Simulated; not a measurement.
# SrBe (built on the sites of a database entry of SrMg): phonon inputs changed

Wanted: the effect of changed and faulty phonon settings on SrBe (built on the sites of a database entry of SrMg).

Main program and level: unnamed code; DFT PBEsol, scalar-relativistic, plane waves, norm-conserving pseudopotentials.

Most raw output is cut from this account.

The structure was built from a prototype and need not be the compound's stable phase.

## 1. The structure

The structure is cubic, space group Pm-3m (No. 221). The conventional cell has a = 3.699 Å, b = 3.699 Å, c = 3.699 Å, α = 90.00°, β = 90.00°, γ = 90.00°. Nearest to Sr lie 8 Be at 3.20 Å. Nearest to Be lie 8 Sr at 3.20 Å. Farther neighbours are not listed.

Structure file:

```cif
data_structure
_symmetry_space_group_name_H-M 'P 1'
_symmetry_Int_Tables_number 1
_cell_length_a 3.6989
_cell_length_b 3.6989
_cell_length_c 3.6989
_cell_angle_alpha 90.000
_cell_angle_beta 90.000
_cell_angle_gamma 90.000
_cell_volume 50.61
loop_
_atom_site_label
_atom_site_type_symbol
_atom_site_fract_x
_atom_site_fract_y
_atom_site_fract_z
_atom_site_occupancy
Sr1 Sr 0.50000 0.50000 0.50000 1
Be2 Be 0.00000 0.00000 0.00000 1
```

## 2. Zone-centre response

The cell comes from relaxations at this level that are not shown. The zone centre comes first: it holds the modes that light can see, as far as symmetry allows. No field response is asked, since the mesh shows no gap.

input.yaml

```yaml
crystal:
  lattice:
    - [3.6989351548, 0.0, 0.0]
    - [0.0, 3.6989351548, 0.0]
    - [0.0, 0.0, 3.6989351548]
  atoms:
    - { symbol: Sr, position: [0.5, 0.5, 0.5] }
    - { symbol: Be, position: [0.0, 0.0, 0.0] }
kpoints:
  mp_grid: { grid: [12, 12, 12] }
hamiltonian:
  xc: pbesol
  pseudopotentials: { kind: nc }
scf:
  occupations: { method: methfessel_paxton, width: 0.15 }
output:
  eigenvalues: true
phonons:
  method: dfpt
```

The run is started by

```console
$ dft run input.yaml --threads 4 --pin off --max-ram 7168MiB --backend cpu --events-out ev --progress --plain --runs-dir out
```

Run time: 23 s. Hardware: 4 threads of Arm Neoverse V2, shared host; peak memory 1.4 GiB.

Numbers from this step:

```
volume per atom                                         : 25.30 Å³
gap on the k-mesh                                       : 0 eV
sum-rule residual before enforcement                    : 2.43e-4 eV/Å²
point group                                             : m-3m
highest optical mode at the zone centre (no LO-TO term) : 294.6 cm⁻¹
lowest optical zone-centre mode                         : 294.6 cm⁻¹
```

Patterns of degenerate modes are one choice out of their space. Modes at Γ, with each element's share of the kinetic energy:

```csv
mode,frequency (cm⁻¹),symmetry,Sr %,Be %
1,0.0,acoustic,91,9
2,0.0,acoustic,91,9
3,0.0,acoustic,91,9
4,294.6,T1u,9,91
5,294.6,T1u,9,91
6,294.6,T1u,9,91
```

Displacements in mode 4 (294.6 cm⁻¹), the largest set to 1:
```
Sr1  0.00  0.01 -0.10
Be2  0.00 -0.13  1.00
```

Before it was imposed, the acoustic sum rule was missed by 2.4e-4 eV/Å². Small misses are needed for a sound result but don't prove that mesh and cutoff are converged. The lowest optical mode is real, 295 cm⁻¹.

## 3. The dispersion

Stability and thermal properties need the whole zone. Linear response on a 4×4×4 q mesh gives force constants as far as a supercell of that size would.

input.yaml, as its differences from that of step 2:

```diff
@@ -19 +19,8 @@
   method: dfpt
+  qmesh: [4, 4, 4]
+  temperatures: { t_max: 1000, t_step: 50 }
+  qpath:
+    path:
+      - [[0.0, 0.0, 0.0], [0.0, 0.5, 0.0], [0.5, 0.5, 0.0], [0.0, 0.0, 0.0], [0.5, 0.5, 0.5], [0.0, 0.5, 0.0]]
+      - [[0.5, 0.5, 0.5], [0.5, 0.5, 0.0]]
+    npoints: 10
```

Elapsed: 7.6 min, on 4 threads; peak memory 4.3 GiB; 30 min of CPU time.

Numbers from this step:

```
sum-rule residual before enforcement                    : 2.28e-4 eV/Å²
lowest frequency on the path                            : 0 cm⁻¹
highest frequency on the path or at a solved wavevector : 308.6 cm⁻¹
mean frequency                                          : 165.4 cm⁻¹
Debye temperature (second moment)                       : 346 K
logarithmic mean frequency                              : 142.2 cm⁻¹
lowest mode on the q mesh (acoustic modes at Γ apart)   : 32.88 cm⁻¹
zero-point energy per atom                              : 30.75 meV
heat capacity at 300 K                                  : 23.40 J/(mol atoms K)
vibrational entropy at 300 K                            : 35.30 J/(mol atoms K)
```

Frequencies (cm⁻¹) solved at each irreducible wavevector; negative means imaginary. Frequencies by wavevector, by row:

```csv
q in reciprocal lattice units,star,mode 1,mode 2,mode 3,mode 4,mode 5,mode 6
0 0 0,1,0,0,0,294.6,294.6,294.6
0 0 0.25,6,64.4,64.4,88.1,258.6,296,296
0 0 -0.5,3,91.8,91.8,128.5,167.4,296.7,296.7
0 0.25 0.25,12,61.9,77.4,112.8,251,252.5,300.2
0 0.25 -0.5,12,63.4,85.6,112.1,183.3,243.7,304.2
0 -0.5 -0.5,3,32.9,32.9,80.8,171,171,308.6
0.25 0.25 0.25,8,93.3,93.3,103.3,252.1,252.1,252.1
0.25 0.25 -0.5,12,60,115.7,115.7,174.4,243.9,254.2
0.25 -0.5 -0.5,6,76,76,108.2,161.2,161.2,252.6
-0.5 -0.5 -0.5,1,128,128,128,134.8,134.8,134.8
```

Symmetry leaves 10 wavevectors to solve. The lowest mode among them, the acoustic zeros apart, lies at q = (0, -0.5, -0.5) and is real, 32.9 cm⁻¹.

## 4. Test: a key typed from memory

The change under test: a key typed from memory. Against the base run the input also has no q mesh and a cap on SCF iterations.

input.yaml, the sections that differ from step 3:

```yaml
scf:
  occupations: { method: methfessel_paxton, width: 0.15 }
  max_iter: 100
phonons:
  method: dfpt
  qgrid: [2, 2, 2]
# crystal, kpoints, hamiltonian, output: as in step 3
```

Run time: 0.02 s. Hardware: 4 threads; peak memory 0.022 GiB.

The input was rejected at the start.

The program's message: “Error: YAML parse error: error: line 21 column 3: unknown field `qgrid`, expected one of method, supercell, amplitude, qpath, qmesh, interpolated_qmesh, qpoints, eigenvectors, temperatures, dr2_thresh …”

A key was misspelt on purpose.

## 5. Test: a typed displacement of 0.01 Å

The change under test: a typed displacement of 0.01 Å. A short step drowns in force noise and a long one picks up anharmonic terms. Against the base run the input also has finite displacements, to which this key belongs, in place of linear response, in a 2×2×2 supercell.

input.yaml, the sections that differ from step 4:

```yaml
scf:
  occupations: { method: methfessel_paxton, width: 0.15 }
phonons:
  method: fd
  supercell: [2, 2, 2]
  temperatures: { t_max: 1000, t_step: 50 }
  qpath:
    path:
      - [[0.0, 0.0, 0.0], [0.0, 0.5, 0.0], [0.5, 0.5, 0.0], [0.0, 0.0, 0.0], [0.5, 0.5, 0.5], [0.0, 0.5, 0.0]]
      - [[0.5, 0.5, 0.5], [0.5, 0.5, 0.0]]
    npoints: 10
  amplitude: 0.01
# crystal, kpoints, hamiltonian, output: as in step 4
```

Elapsed: 2.5 min, on 4 threads; peak memory 5.1 GiB.

Numbers from this step:

- atoms in the supercell: 16
- sum-rule residual before enforcement: 1.19e-4 eV/Å²
- mean frequency: 160.9 cm⁻¹
- Debye temperature (second moment): 335 K
- logarithmic mean frequency: 139.6 cm⁻¹
- zero-point energy per atom: 29.92 meV
- heat capacity at 300 K: 23.48 J/(mol atoms K)
- vibrational entropy at 300 K: 35.71 J/(mol atoms K)

Patterns of degenerate modes are one choice out of their space. The modes at Γ (shares of kinetic energy by element, %):

```csv
mode,frequency (cm⁻¹),symmetry,Sr %,Be %
1,0.0,acoustic,91,9
2,0.0,acoustic,91,9
3,0.0,acoustic,91,9
4,294.6,T1u,9,91
5,294.6,T1u,9,91
6,294.6,T1u,9,91
```

With finite displacements and a typed displacement of 0.01 Å in place of linear response, the modes at Γ move by less than 0.1 cm⁻¹.

## 6. Test: response accuracy low

The change under test: response accuracy low. The key sets when the response loops end. Against the base run the input also has a 2×2×2 q mesh.

input.yaml, as its differences from that of step 5:

```diff
@@ -18,4 +18,4 @@
 phonons:
-  method: fd
-  supercell: [2, 2, 2]
+  method: dfpt
+  qmesh: [2, 2, 2]
   temperatures: { t_max: 1000, t_step: 50 }
@@ -26,2 +26,2 @@
     npoints: 10
-  amplitude: 0.01
+  response_accuracy: low
```

Run time: 84 s. Hardware: 4 threads; peak memory 1.9 GiB; 5.5 min of CPU time.

Numbers from this step:

```yaml
sum_rule_residual_before_enforcement: 2.85e-4 eV/Å²
zero_point_energy_per_atom: 29.91 meV
```

Frequencies (cm⁻¹) solved at each irreducible wavevector; negative means imaginary. Frequencies by wavevector, by row:

```csv
q in reciprocal lattice units,star,mode 1,mode 2,mode 3,mode 4,mode 5,mode 6
0 0 0,1,0,0,0,294.6,294.6,294.6
0 0 -0.5,3,91.8,91.8,128.5,167.4,296.7,296.7
0 -0.5 -0.5,3,32.9,32.9,80.8,171,171,308.6
-0.5 -0.5 -0.5,1,128,128,128,134.8,134.8,134.8
```

Patterns of degenerate modes are one choice out of their space. The modes at Γ (shares of kinetic energy by element, %):

```csv
mode,frequency (cm⁻¹),symmetry,Sr %,Be %
1,0.0,acoustic,91,9
2,0.0,acoustic,91,9
3,0.0,acoustic,91,9
4,294.6,T1u,9,91
5,294.6,T1u,9,91
6,294.6,T1u,9,91
```

With response accuracy low the modes at Γ move by less than 0.1 cm⁻¹.

## 7. Results

```yaml
highest_optical_mode_at_the_zone_centre_no_lo_to_term_base: 295 cm⁻¹
lowest_optical_zone_centre_mode_base: 295 cm⁻¹
highest_optical_mode_at_the_zone_centre_no_lo_to_term_a_typed_displacement_of_0p01_a: 295 cm⁻¹
lowest_optical_zone_centre_mode_a_typed_displacement_of_0p01_a: 295 cm⁻¹
highest_optical_mode_at_the_zone_centre_no_lo_to_term_response_accuracy_low: 295 cm⁻¹
lowest_optical_zone_centre_mode_response_accuracy_low: 295 cm⁻¹
```

With a key typed from memory the run was refused at the start: a misspelt key. With finite displacements and a typed displacement of 0.01 Å in place of linear response, the modes at Γ move by less than 0.1 cm⁻¹. With response accuracy low the modes at Γ move by less than 0.1 cm⁻¹. With no gap, or one that is small against the smearing, the frequencies hang on the k mesh and the smearing, most of all near Kohn anomalies. The starting cell was built on a prototype and not taken from a measurement, so the phase need not exist. These are harmonic frequencies at zero temperature: anharmonic shifts, linewidths and thermal expansion are left out.

[Logs are printed without paths, hosts, clocks, repeated set-up lines and the standing remarks that a program may print on its own settings, such as how far it seeks lower states.]

[Hosts, paths, dates, database ids (printed as entryN), source tags and the programs' standing remarks are cut or masked in the printed files.]
